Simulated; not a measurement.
## Simulated STM of Cr(100)-(3x1)-As, hollow site

Wanted: filled- and empty-state images of Cr(100)-(3x1)-As, hollow site.

Method: plane-wave DFT, PBE, built-in PAW, in the first sound run; inputs show where later runs differ.

Most raw output is cut from this account.

## (1) Starting point

The cell holds 16 atoms: 15 Cr and 1 As. Its edges and angles: a = 8.640 Å, b = 2.880 Å, c = 24.426 Å, α = 90.0°, β = 90.0°, γ = 90.0°. Vacuum lies along c.

## (2) Relaxation

The structure is relaxed first, because levels and dipoles at a surface follow the positions of the outer atoms.

File input.yaml:

```yaml
crystal:
  lattice:
    - [8.64, 0.0, 0.0]
    - [0.0, 2.88, 0.0]
    - [0.0, 0.0, 24.4259699877]
  atoms:
    - { symbol: Cr, position: [0.0, 0.0, 0.3479902745], spin: 2.0 }
    - { symbol: Cr, position: [0.33333333, 0.0, 0.3479902745], spin: 2.0 }
    - { symbol: Cr, position: [0.66666667, 0.0, 0.3479902745], spin: 2.0 }
    - { symbol: Cr, position: [0.16666667, 0.5, 0.406943921], spin: -2.0 }
    - { symbol: Cr, position: [0.5, 0.5, 0.406943921], spin: -2.0 }
    - { symbol: Cr, position: [0.83333333, 0.5, 0.406943921], spin: -2.0 }
    - { symbol: Cr, position: [0.0, 0.0, 0.4658975675], spin: 2.0 }
    - { symbol: Cr, position: [0.33333333, 0.0, 0.4658975675], spin: 2.0 }
    - { symbol: Cr, position: [0.66666667, 0.0, 0.4658975675], spin: 2.0 }
    - { symbol: Cr, position: [0.16666667, 0.5, 0.524851214], spin: -2.0 }
    - { symbol: Cr, position: [0.5, 0.5, 0.524851214], spin: -2.0 }
    - { symbol: Cr, position: [0.83333333, 0.5, 0.524851214], spin: -2.0 }
    - { symbol: Cr, position: [0.0, 0.0, 0.5838048604], spin: 2.0 }
    - { symbol: Cr, position: [0.33333333, 0.0, 0.5838048604], spin: 2.0 }
    - { symbol: Cr, position: [0.66666667, 0.0, 0.5838048604], spin: 2.0 }
    - { symbol: As, position: [0.1666666667, 0.5, 0.6520097255] }
magnetization:
  spin_polarized: true
kpoints:
  mp_grid: { grid: [4, 10, 1] }
hamiltonian:
  xc: pbe
scf:
  occupations: { method: fermi_dirac, width: 0.1 }
  convergence: { dr2_threshold: 1.0e-08 }
efield:
  axis: 3
  dipole_correction: true
  ramp_position: 0.97
  ramp_width: 0.06
relax:
  f_tol: 0.015
  max_steps: 90
  constraints: [{ sites: [0, 1, 2, 3, 4, 5] }]
output:
  write_potential: true
  write_density: true
  volumetric_format: npy
```

Run with:

```bash
$ dft run input.yaml --threads 4 --pin off --max-ram 12288MiB --backend cpu --events-out ev --progress --plain --runs-dir out
```

Wall time 15 min (4 threads of Arm Neoverse V2, shared host); peak memory 3.6 GiB; 57 min of CPU time.

The steps of the relaxation:

| step | energy less that of the first step (eV) | largest force component (eV/Å) |
| --- | --- | --- |
| 1 | 0.0000 | 1.1334 |
| 2 | -0.2093 | 0.4348 |
| 3 | -0.2462 | 0.1762 |
| 4 | -0.2421 | 0.1904 |
| 5 | -0.2517 | 0.0341 |
| 6 | -0.2519 | 0.0021 |

Relaxation step 4 was tried and not accepted.

The run keeps the 4 symmetry operations that it works with, so distortions that break them were not tested.

The atoms that moved most (Å):

| atom | dx | dy | dz | length |
| --- | --- | --- | --- | --- |
| As16 | 0.000 | 0.000 | -0.302 | 0.302 |
| Cr15 | 0.000 | 0.000 | -0.124 | 0.124 |
| Cr14 | 0.048 | 0.000 | -0.045 | 0.066 |
| Cr13 | -0.048 | 0.000 | -0.045 | 0.066 |
| Cr10 | 0.000 | 0.000 | 0.052 | 0.052 |
| Cr9 | 0.000 | 0.000 | -0.026 | 0.026 |
| Cr11 | 0.011 | 0.000 | 0.001 | 0.011 |
| Cr12 | -0.011 | 0.000 | 0.001 | 0.011 |

This step gave:

- energy at zero smearing: -55514.6016 eV
- total moment: 10.43 μB
- work function, upper face: 4.301 eV
- work function, lower face: 3.698 eV
- dipole along the normal: -0.08285 e·Å
- step between the vacuum levels: 0.6025 eV

Site moment by atom:

| atom | site moment (μB) |
| --- | --- |
| Cr1 | 2.60 |
| Cr2 | 2.60 |
| Cr3 | 2.59 |
| Cr4 | -1.52 |
| Cr5 | -1.50 |
| Cr6 | -1.50 |
| Cr7 | 1.25 |
| Cr8 | 1.25 |
| Cr9 | 1.19 |
| Cr10 | -1.18 |
| Cr11 | -1.25 |
| Cr12 | -1.25 |
| Cr13 | 1.73 |
| Cr14 | 1.73 |
| Cr15 | 2.14 |
| As16 | -0.04 |

The relaxation took 6 steps and lowered the energy by 0.25 eV; the largest force on the free atoms ends at 0.0021 eV/Å.

The work function of the upper face is 4.30 eV.

## (3) Images and spectra

This step: plane-wave DFT, PBE, built-in PAW; Tersoff-Hamann images.

In the Tersoff-Hamann model the current follows the density of the states between the Fermi level and the bias, at the tip's place. That density is a faint tail, so the mesh is dense, empty bands are added and converged tightly, and narrow windows give the spectrum.

File input.yaml:

```yaml
crystal:
  lattice:
    - [8.64, 0.0, 0.0]
    - [0.0, 2.88, 0.0]
    - [0.0, 0.0, 24.4259699877]
  atoms:
    - { symbol: Cr, position: [1.7e-09, 0.0, 0.3479902745], spin: 2.0 }
    - { symbol: Cr, position: [0.3333333317, 0.0, 0.3479902745], spin: 2.0 }
    - { symbol: Cr, position: [0.6666666667, 0.0, 0.3479902745], spin: 2.0 }
    - { symbol: Cr, position: [0.1666666667, 0.5, 0.406943921], spin: -2.0 }
    - { symbol: Cr, position: [0.5000000017, 0.5, 0.406943921], spin: -2.0 }
    - { symbol: Cr, position: [0.8333333317, 0.5, 0.406943921], spin: -2.0 }
    - { symbol: Cr, position: [0.0001482353, 0.0, 0.465998238], spin: 2.0 }
    - { symbol: Cr, position: [0.333185098, 0.0, 0.465998238], spin: 2.0 }
    - { symbol: Cr, position: [0.6666666667, 0.0, 0.4648212557], spin: 2.0 }
    - { symbol: Cr, position: [0.1666666667, 0.5, 0.526967185], spin: -2.0 }
    - { symbol: Cr, position: [0.5012834522, 0.5, 0.524895558], spin: -2.0 }
    - { symbol: Cr, position: [0.8320498811, 0.5, 0.524895558], spin: -2.0 }
    - { symbol: Cr, position: [-0.005573783, 0.0, 0.5819558671], spin: 2.0 }
    - { symbol: Cr, position: [0.3389071163, 0.0, 0.5819558671], spin: 2.0 }
    - { symbol: Cr, position: [0.6666666667, 0.0, 0.578746801], spin: 2.0 }
    - { symbol: As, position: [0.1666666667, 0.5, 0.6396561487] }
magnetization:
  spin_polarized: true
kpoints:
  mp_grid: { grid: [8, 20, 1] }
hamiltonian:
  xc: pbe
scf:
  occupations: { method: fermi_dirac, width: 0.05 }
  convergence: { dr2_threshold: 1.0e-09 }
  n_extra_bands: 31
efield:
  axis: 3
  dipole_correction: true
  ramp_position: 0.97
  ramp_width: 0.06
output:
  band_densities:
    - { e_range: [-0.05, 0] }
    - { e_range: [-0.4, 0] }
    - { e_range: [-1.2, 0] }
    - { e_range: [0, 0.05] }
    - { e_range: [0, 0.4] }
    - { e_range: [0, 1.2] }
    - { e_range: [-2.0, -1.8] }
    - { e_range: [-1.8, -1.6] }
    - { e_range: [-1.6, -1.4] }
    - { e_range: [-1.4, -1.2] }
    - { e_range: [-1.2, -1.0] }
    - { e_range: [-1.0, -0.8] }
    - { e_range: [-0.8, -0.6] }
    - { e_range: [-0.6, -0.4] }
    - { e_range: [-0.4, -0.2] }
    - { e_range: [-0.2, 0.0] }
    - { e_range: [0.0, 0.2] }
    - { e_range: [0.2, 0.4] }
    - { e_range: [0.4, 0.6] }
    - { e_range: [0.6, 0.8] }
    - { e_range: [0.8, 1.0] }
    - { e_range: [1.0, 1.2] }
    - { e_range: [1.2, 1.4] }
    - { e_range: [1.4, 1.6] }
    - { e_range: [1.6, 1.8] }
    - { e_range: [1.8, 2.0] }
  band_residual_tolerance: 0.0001
  dos: { projected: true, e_range: [-5, 4] }
  write_potential: true
  write_density: true
  volumetric_format: npy
```

Run time: 23 min. Hardware: 4 threads; peak memory 8.9 GiB.

This step gave:

| Item | Value |
| --- | --- |
| energy at zero smearing | -55514.6177 eV |
| total moment | 10.37 μB |
| work function, upper face | 4.278 eV |
| work function, lower face | 3.679 eV |
| dipole along the normal | -0.08243 e·Å |
| decay constant at -0.05 V | 1.146 Å⁻¹ |
| decay constant at -0.4 V | 1.158 Å⁻¹ |
| decay constant at -1.2 V | 1.214 Å⁻¹ |
| decay constant at +0.05 V | 1.166 Å⁻¹ |
| decay constant at +0.4 V | 1.137 Å⁻¹ |
| decay constant at +1.2 V | 1.072 Å⁻¹ |
| step between the vacuum levels | 0.5995 eV |

Tip height over the top atom over a1 and a2. Constant current at the density 1.346e-06 e/Å^3, sample bias +0.05 V.

Ten even steps from '_' (3.20 Å) to '@' (3.88 Å):
```
--++**##%%%%%%##**++--::__________......::......__________::
--++**##%%%%%%##**++--::..________......::......________..::
==++**##%%%%%%##**++==::..________..............________..::
==++##%%%%%%%%%%##++==::..________..............________..::
==**##%%@@@@@@%%##**==::..________..............________..::
==**##%%@@@@@@%%##**==::..________..............________..::
==**##%%@@@@@@%%##**==--..________..............________..--
++**%%@@@@@@@@@@%%**++--..________..............________..--
++**%%@@@@@@@@@@%%**++--..________..............________..--
++**%%@@@@@@@@@@%%**++--..________..............________..--
++**%%@@@@@@@@@@%%**++--..________..............________..--
++**%%@@@@@@@@@@%%**++--..________..............________..--
==**##%%@@@@@@%%##**==--..________..............________..--
==**##%%@@@@@@%%##**==::..________..............________..::
==**##%%@@@@@@%%##**==::..________..............________..::
==++##%%%%%%%%%%##++==::..________..............________..::
==++**##%%%%%%##**++==::..________..............________..::
--++**##%%%%%%##**++--::..________......::......________..::
--++**##%%%%%%##**++--::__________......::......__________::
--++**####%%####**++--::__________......::......__________::
```
Columns: a1 from 0 to 0.967; rows upwards: a2 from 0 to 0.95.

Tip height over the top atom over a1 and a2. Constant current at the density 1.250e-05 e/Å^3, sample bias +0.4 V, tip polarisation 0.4 along the up spin.

Ten even steps from '_' (3.13 Å) to '@' (3.90 Å):
```
==++####%%%%%%####++==::..______..::::::--::::::..______..::
==++##%%%%%%%%%%##++==::..______..::::::--::::::..______..::
==++##%%%%@@%%%%##++==::..______..::::::::::::::..______..::
==**##%%@@@@@@%%##**==::..______..::::::::::::::..______..::
==**##%%@@@@@@%%##**==::..______..::::::::::::::..______..::
==**##%%@@@@@@%%##**==::..______....::::::::::....______..::
==**%%@@@@@@@@@@%%**==--..______....::::::::::....______..--
++**%%@@@@@@@@@@%%**++--..______....::::::::::....______..--
++**%%@@@@@@@@@@%%**++--..______....::::::::::....______..--
++**%%@@@@@@@@@@%%**++--..______....::::::::::....______..--
++**%%@@@@@@@@@@%%**++--..______....::::::::::....______..--
++**%%@@@@@@@@@@%%**++--..______....::::::::::....______..--
==**%%@@@@@@@@@@%%**==--..______....::::::::::....______..--
==**##%%@@@@@@%%##**==::..______....::::::::::....______..::
==**##%%@@@@@@%%##**==::..______..::::::::::::::..______..::
==**##%%@@@@@@%%##**==::..______..::::::::::::::..______..::
==++##%%%%@@%%%%##++==::..______..::::::::::::::..______..::
==++##%%%%%%%%%%##++==::..______..::::::--::::::..______..::
==++####%%%%%%####++==::..______..::::::--::::::..______..::
==++**##%%%%%%##**++==::..____....::::::--::::::....____..::
```
Columns: a1 from 0 to 0.967; rows upwards: a2 from 0 to 0.95.

Tip height over the top atom over a1 and a2. Constant current at the density 6.062e-05 e/Å^3, sample bias +1.2 V, tip polarisation 0.4 along the up spin.

Ten even steps from '0' (2.97 Å) to '9' (3.94 Å):
```
578899988754210000111110000124
578899988754210000111110000124
578999998754210000111110000124
578999998754210000111110000124
678999998764210000111110000124
678999998764210000011100000124
678999998764210000011100000124
678999998764210000011100000124
678999998764210000011100000124
678999998764210000011100000124
678999998764210000011100000124
678999998764210000011100000124
678999998764210000011100000124
678999998764210000011100000124
678999998764210000111110000124
578999998754210000111110000124
578999998754210000111110000124
578899988754210000111110000124
578899988754210000111110000124
578899988754210000111110000124
```
Columns: a1 from 0 to 0.967; rows upwards: a2 from 0 to 0.95.

Tip height over the top atom over a1 and a2. Constant current at the density 7.303e-06 e/Å^3, sample bias -0.4 V, tip polarisation 0.4 along the up spin.

Ten even steps from '0' (3.13 Å) to '9' (3.89 Å):
```
567889887653200000001000000023
567889887653200000001000000023
567899987653210000000000000123
567899987653210000000000000123
568899988653210000000000000123
578999998753210000000000000123
578999998754210000000000000124
578999998754210000000000000124
578999998754210000000000000124
578999998754210000000000000124
578999998754210000000000000124
578999998754210000000000000124
578999998754210000000000000124
578999998753210000000000000123
568899988653210000000000000123
567899987653210000000000000123
567899987653210000000000000123
567889887653200000001000000023
567889887653200000001000000023
567889887653200000001000000023
```
Columns: a1 from 0 to 0.967; rows upwards: a2 from 0 to 0.95.

Density over a1 and a2. Constant height 3.5 Å over the top atom, sample bias +0.05 V.

Values in units of 1e-6 e/Å³, 12 rows by 16 columns, each cell a mean:
```
1.4 2.0 2.4 2.4 1.9 1.3 0.9 0.7 0.8 0.8 0.9 0.9 0.8 0.7 0.7 0.9
1.4 2.1 2.6 2.5 2.0 1.3 0.9 0.7 0.8 0.8 0.9 0.9 0.8 0.7 0.7 0.9
1.5 2.3 2.8 2.8 2.2 1.4 0.9 0.7 0.7 0.8 0.9 0.9 0.8 0.7 0.7 1.0
1.6 2.5 3.1 3.1 2.4 1.5 0.9 0.7 0.7 0.8 0.9 0.9 0.8 0.7 0.7 1.0
1.7 2.6 3.3 3.3 2.5 1.6 1.0 0.7 0.7 0.8 0.9 0.9 0.8 0.7 0.7 1.0
1.7 2.7 3.5 3.4 2.6 1.6 1.0 0.7 0.7 0.8 0.9 0.9 0.8 0.7 0.7 1.0
1.7 2.7 3.4 3.3 2.5 1.6 1.0 0.7 0.7 0.8 0.9 0.9 0.8 0.7 0.7 1.0
1.7 2.6 3.2 3.2 2.4 1.5 1.0 0.7 0.7 0.8 0.9 0.9 0.8 0.7 0.7 1.0
1.6 2.4 3.0 2.9 2.3 1.5 0.9 0.7 0.7 0.8 0.9 0.9 0.8 0.7 0.7 1.0
1.5 2.2 2.7 2.6 2.1 1.4 0.9 0.7 0.8 0.8 0.9 0.9 0.8 0.7 0.7 0.9
1.4 2.0 2.5 2.4 1.9 1.3 0.9 0.7 0.8 0.8 0.9 0.9 0.8 0.7 0.7 0.9
1.3 1.9 2.4 2.3 1.8 1.3 0.9 0.7 0.8 0.8 0.9 0.9 0.8 0.7 0.7 0.9
```
Columns: a1 from 0 to 0.967; rows upwards: a2 from 0 to 0.95.

The local density of states 4 A over the top atom by energy, zero at the Fermi level; values in e/(Å³ eV):

| energy (eV) | mean over the cell | over As (atom 16) | over Cr (atom 13) |
| --- | --- | --- | --- |
| -1.90 | 3.0e-6 | 6.5e-6 | 4.0e-6 |
| -1.70 | 2.5e-6 | 5.1e-6 | 3.1e-6 |
| -1.50 | 3.9e-6 | 1.1e-5 | 4.6e-6 |
| -1.30 | 3.2e-6 | 9.4e-6 | 3.8e-6 |
| -1.10 | 3.1e-6 | 8.7e-6 | 3.6e-6 |
| -0.90 | 4.4e-6 | 1.1e-5 | 5.4e-6 |
| -0.70 | 5.9e-6 | 1.6e-5 | 7.3e-6 |
| -0.50 | 4.2e-6 | 1.1e-5 | 5.0e-6 |
| -0.30 | 2.7e-6 | 5.9e-6 | 3.4e-6 |
| -0.10 | 9.1e-6 | 2.2e-5 | 1.0e-5 |
| -0.03 | 1.1e-5 | 2.6e-5 | 1.1e-5 |
| 0.03 | 8.4e-6 | 2.0e-5 | 8.2e-6 |
| 0.10 | 9.0e-6 | 2.0e-5 | 9.1e-6 |
| 0.30 | 1.1e-5 | 2.7e-5 | 1.1e-5 |
| 0.50 | 2.3e-5 | 6.2e-5 | 2.6e-5 |
| 0.70 | 1.8e-5 | 4.8e-5 | 1.9e-5 |
| 0.90 | 3.0e-5 | 7.3e-5 | 3.5e-5 |
| 1.10 | 2.1e-5 | 5.3e-5 | 2.6e-5 |
| 1.30 | 2.6e-5 | 6.2e-5 | 3.2e-5 |
| 1.50 | 2.3e-5 | 5.1e-5 | 2.6e-5 |

The spin polarisation of the vacuum states at 4 A by energy, zero at the Fermi level:

| energy (eV) | mean over the cell | over As (atom 16) | over Cr (atom 13) |
| --- | --- | --- | --- |
| -1.90 | -0.111 | 0.0646 | -0.187 |
| -1.70 | 0.242 | 0.471 | 0.111 |
| -1.50 | -0.376 | -0.368 | -0.459 |
| -1.30 | 0.304 | 0.383 | 0.293 |
| -1.10 | -0.00955 | -0.0907 | 0.0333 |
| -0.90 | 0.271 | 0.256 | 0.279 |
| -0.70 | 0.510 | 0.551 | 0.523 |
| -0.50 | 0.425 | 0.539 | 0.385 |
| -0.30 | 0.00838 | -0.0925 | -0.0269 |
| -0.10 | -0.196 | -0.0602 | -0.368 |
| -0.03 | -0.0882 | 0.0375 | -0.407 |
| 0.03 | -0.331 | -0.239 | -0.687 |
| 0.10 | -0.267 | -0.235 | -0.532 |
| 0.30 | 0.275 | 0.333 | 0.305 |
| 0.50 | 0.188 | 0.238 | 0.201 |
| 0.70 | -0.256 | -0.295 | -0.176 |
| 0.90 | -0.448 | -0.453 | -0.423 |
| 1.10 | -0.290 | -0.261 | -0.220 |
| 1.30 | -0.445 | -0.445 | -0.370 |
| 1.50 | -0.195 | -0.219 | -0.0423 |

States from -1.2 to 0 eV. Table of planar mean of the window's density by height over the top atom:

| height over the top atom (Å) | planar mean of the window's density (e/Å³) |
| --- | --- |
| 1.50 | 0.00231 |
| 1.75 | 0.00131 |
| 2.00 | 7.3e-4 |
| 2.25 | 4.0e-4 |
| 2.50 | 2.2e-4 |
| 2.75 | 1.2e-4 |
| 3.00 | 6.7e-5 |
| 3.25 | 3.6e-5 |
| 3.50 | 2.0e-5 |
| 3.75 | 1.1e-5 |
| 4.00 | 5.9e-6 |
| 4.25 | 3.2e-6 |
| 4.50 | 1.7e-6 |
| 4.75 | 9.5e-7 |
| 5.00 | 5.2e-7 |
| 5.25 | 2.8e-7 |
| 5.50 | 1.6e-7 |
| 5.75 | 8.5e-8 |
| 6.00 | 4.7e-8 |
| 6.25 | 2.6e-8 |
| 6.50 | 1.4e-8 |
| 6.75 | 7.9e-9 |
| 7.00 | 4.4e-9 |

Projected DOS per atom over height of the atomic layer and energy from the Fermi level. Layers: Cr3 Cr3 Cr3 Cr3 Cr3 As from below.

Values in states/eV, 22 rows by 6 columns, each cell a mean:
```
1.85 2.43 2.51 2.59 1.96 0.52
2.40 3.20 3.81 2.95 2.27 0.46
1.85 1.70 2.29 2.32 2.27 0.43
1.35 0.73 0.82 0.94 1.49 0.38
1.08 0.60 0.55 0.55 1.26 0.39
0.77 0.41 0.38 0.32 0.85 0.28
1.15 0.37 0.89 0.33 1.01 0.30
1.39 0.97 1.04 0.82 1.66 0.47
2.35 1.55 1.38 1.38 1.81 0.43
2.26 1.63 1.42 1.49 1.67 0.43
1.73 1.77 1.58 1.63 1.62 0.57
1.81 1.69 1.75 1.91 1.65 1.04
1.76 1.98 1.96 2.33 1.97 0.85
1.35 1.63 1.31 1.60 1.30 0.80
1.28 1.84 1.10 1.29 1.10 0.62
1.12 1.47 1.22 1.37 1.10 0.65
0.92 1.11 1.40 1.20 0.83 0.79
0.48 1.03 1.42 1.24 0.74 0.98
0.34 0.74 0.97 0.85 0.57 0.98
0.23 0.38 0.52 0.49 0.39 0.77
0.15 0.27 0.26 0.29 0.25 0.53
0.13 0.23 0.19 0.24 0.19 0.44
```
Columns: height of the atomic layer (Å) from 8.5 to 15.6; rows upwards: energy from the Fermi level (eV) from -4.97 to 1.61.

Spin density in the ca plane at fractional y = 0.500, with atoms of Cr and As within 0.2 Å of it.

Ten even steps from '0' (-1.7 e/Å³) to '9' (0.1 e/Å³), each cell a mean:
```
99999999999999999999999999999999999999999999
99999999889999998999999999999999999999999999
99999997447999975589999999999999999999999999
99999996006999960279999999999999999999999999
99999997347999974589999999999999999999999999
99999998889999998899999999999999999999999999
99999999999999999999999999999999999999999999
99999999999999999999999999999999999999999999
99999999999999999999999999999999999999999999
99999998888999988889999999999999999999999999
99999997227999973479999999999999999999999999
99999996006999961279999999999999999999999999
99999998668999986689999999999999999999999999
99999999999999999999999999999999999999999999
99999999999999999999999999999999999999999999
99999999999999999999999999999999999999999999
99999999999999999999999999999999999999999999
99999998668999987789999999999999999999999999
99999996006999972279999999999999999999999999
99999996116999973379999999999999999999999999
99999998778999987789999999999999999999999999
99999999999999999999999999999999999999999999
99999999999999999999999999999999999999999999
```
Columns run along c (16.0 Å, from fractional 0.28 to 0.94 of the cell), rows up along a (8.6 Å). Atoms in or near the plane, at fractional coordinates: Cr at (0.41, 0.17), Cr at (0.41, 0.50), Cr at (0.41, 0.83), Cr at (0.53, 0.17), Cr at (0.52, 0.50), Cr at (0.52, 0.83), As at (0.64, 0.17).

[end of part 1 of 2]

[Logs are printed without paths, hosts, clocks, repeated set-up lines and the standing remarks that a program may print on its own settings, such as how far it seeks lower states.]

[Hosts, paths, dates, database ids (printed as entryN), source tags and the programs' standing remarks are cut or masked in the printed files.]
